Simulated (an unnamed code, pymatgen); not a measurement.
## Ni2AgS2: diffraction from a script

Aim: the powder lines of Ni2AgS2, from the structure by a short script. A made-up structure: cell and coordinates come from a PBEsol relaxation of a made-up starting structure.

Library: pymatgen 2026.9.24; kinematic powder X-ray diffraction, neutral independent atoms without anomalous dispersion, Lorentz-polarisation factor of an unpolarised beam without monochromator. For the neutron runs: kinematic powder neutron diffraction, constant wavelength, bound coherent scattering lengths of natural elements, Lorentz factor 1/(sin² θ cos θ), nuclear scattering alone.

## Run 1: X-rays of λ = 0.5 Å

Contents of POSCAR:

```
sample
1.0
    3.7726230000     0.0000000000     0.0000000000
   -1.8863115000     3.2671873500     0.0000000000
    0.0000000000     0.0000000000     5.9391840400
Ag Ni S
1 2 2
Direct
0.00000000 0.00000000 0.00000000
0.66666667 0.33333333 0.65968000
0.33333333 0.66666667 0.34032000
0.66666667 0.33333333 0.28499000
0.33333333 0.66666667 0.71501000
```

File run.py:

```python
from pymatgen.analysis.diffraction.xrd import XRDCalculator
from pymatgen.core import Structure

s = Structure.from_file("POSCAR")
print(s.composition.formula, "|", len(s), "sites | density %.3f g/cm^3" % s.density)
calc = XRDCalculator(wavelength=0.5)
pat = calc.get_pattern(s, two_theta_range=(0, 25))
print("2theta      d       I   hkl x multiplicity")
for tt, d, i, hkls in zip(pat.x, pat.d_hkls, pat.y, pat.hkls):
    if i >= 1:
        print("%7.3f %7.4f %7.2f  " % (tt, d, i) + " ".join("(" + " ".join(map(str, h["hkl"])) + ")x%d" % h["multiplicity"] for h in hkls))
```

```console
$ python run.py
```

```text
Ni2 Ag1 S2 | 5 sites | density 6.564 g/cm^3
2theta      d       I   hkl x multiplicity
  4.825  5.9392    2.29  (0 0 0 1)x2
 10.020  2.8626  100.00  (1 0 -1 1)x12
 13.065  2.1975   67.42  (1 0 -1 2)x12
 14.509  1.9797   18.90  (0 0 0 3)x2
 15.232  1.8863   58.52  (2 -1 -1 0)x6
 16.982  1.6931    3.78  (1 0 -1 3)x12
 18.265  1.5751   18.46  (2 0 -2 1)x12
 20.118  1.4313   18.42  (2 0 -2 2)x12
 21.096  1.3657   35.75  (2 -1 -1 3)x12
 21.316  1.3518    8.79  (1 0 -1 4)x12
 22.888  1.2600    1.52  (2 0 -2 3)x12
 23.867  1.2090   15.56  (3 -1 -2 1)x24
 24.746  1.1667    1.47  (2 -1 -1 4)x12
```

It took 1.7 s on 4 threads of Arm Neoverse V2, with other jobs on the host, peak memory 0.16 GiB.

13 lines are printed; the strongest is 011 at 10.02° (d = 2.863 Å).

## Run 2: neutrons of λ = 2.0775 Å

sample.cif:

```cif
data_sample
_cell_length_a 3.77262
_cell_length_b 3.77262
_cell_length_c 5.93918
_cell_angle_alpha 90.0000
_cell_angle_beta 90.0000
_cell_angle_gamma 120.0000
_space_group_name_H-M_alt 'P-3m1'
_space_group_IT_number 164
loop_
_space_group_symop_operation_xyz
  'x,y,z'
  '-x,-y,-z'
  '-y,x-y,z'
  'y,-x+y,-z'
  '-x+y,-x,z'
  'x-y,x,-z'
  'y,x,-z'
  '-y,-x,z'
  'x-y,-y,-z'
  '-x+y,y,z'
  '-x,-x+y,-z'
  'x,x-y,z'
loop_
_atom_site_label
_atom_site_type_symbol
_atom_site_fract_x
_atom_site_fract_y
_atom_site_fract_z
_atom_site_occupancy
  Ag1 Ag 0.000000 0.000000 0.000000 1
  Ni1 Ni 0.666667 0.333333 0.65968 1
  S1 S 0.666667 0.333333 0.28499 1
```

Contents of run.py:

```python
from pymatgen.analysis.diffraction.neutron import NDCalculator
from pymatgen.core import Structure

s = Structure.from_file("sample.cif")
print(s.composition.formula, "|", len(s), "sites | density %.3f g/cm^3" % s.density)
calc = NDCalculator(wavelength=2.0775, debye_waller_factors={"Ag": 0.34, "Ni": 0.33, "S": 0.51})
pat = calc.get_pattern(s, two_theta_range=(10, 120))
from math import pi
print("  2theta        Q        d        I  hkl")
for tt, d, i, hkls in zip(pat.x, pat.d_hkls, pat.y, pat.hkls):
    if i >= 1:
        print(f"{tt:8.3f} {2 * pi / d:8.4f} {d:8.4f} {i:8.2f}  " + " ".join("(" + " ".join(map(str, h["hkl"])) + ")x%d" % h["multiplicity"] for h in hkls))
```

```console
$ python run.py
```

```text
Ni2 Ag1 S2 | 5 sites | density 6.564 g/cm^3
  2theta        Q        d        I  hkl
  20.145   1.0579   5.9392    10.44  (0 0 0 1)x2
  37.076   1.9231   3.2672    12.40  (1 0 -1 0)x6
  40.950   2.1158   2.9696     4.13  (0 0 0 2)x2
  42.553   2.1949   2.8626    93.01  (1 0 -1 1)x12
  56.419   2.8592   2.1975    82.64  (1 0 -1 2)x12
  63.295   3.1738   1.9797    28.07  (0 0 0 3)x2
  66.827   3.3309   1.8863    90.37  (2 -1 -1 0)x6
  70.590   3.4949   1.7978     6.59  (2 -1 -1 1)x12
  75.686   3.7110   1.6931    10.95  (1 0 -1 3)x12
  78.969   3.8462   1.6336     3.60  (2 0 -2 0)x6
  81.443   3.9461   1.5922     8.29  (2 -1 -1 2)x12
  82.521   3.9891   1.5751    33.45  (2 0 -2 1)x12
  93.059   4.3898   1.4313    42.85  (2 0 -2 2)x12
  99.039   4.6009   1.3657   100.00  (2 -1 -1 3)x12
 100.429   4.6482   1.3518    24.11  (1 0 -1 4)x12
 111.055   4.9866   1.2600     7.99  (2 0 -2 3)x12
 114.529   5.0881   1.2349     5.57  (3 -1 -2 0)x12
 118.446   5.1969   1.2090    55.49  (3 -1 -2 1)x24
```

Run time: 1.1 s on 4 threads of Arm Neoverse V2, with other jobs on the host, peak memory 0.16 GiB.

18 lines are printed; the strongest is 113 at 99.04° (d = 1.366 Å).

**Reading.** The cell of run 1 is trigonal, P-3m1. In the true structure no condition holds for general hkl: the lattice is primitive. The space group sets no further condition on zones or rows. Absences alone leave P3, P-3, P312, P321, P3m1, P31m, P-31m, P-3m1, P6, P-6, P6/m, P622, P6mm, P-6m2, P-62m and P6/mmm; intensities must choose among them. pymatgen writes hexagonal indices with four numbers and prints one member of each family of equal d, which need not be the member that the centring allows; its multiplicities count absent members too.

[Logs are printed without paths, hosts, clocks, repeated set-up lines and the standing remarks that a program may print on its own settings, such as how far it seeks lower states.]

[A formula made up here can match a known compound.]
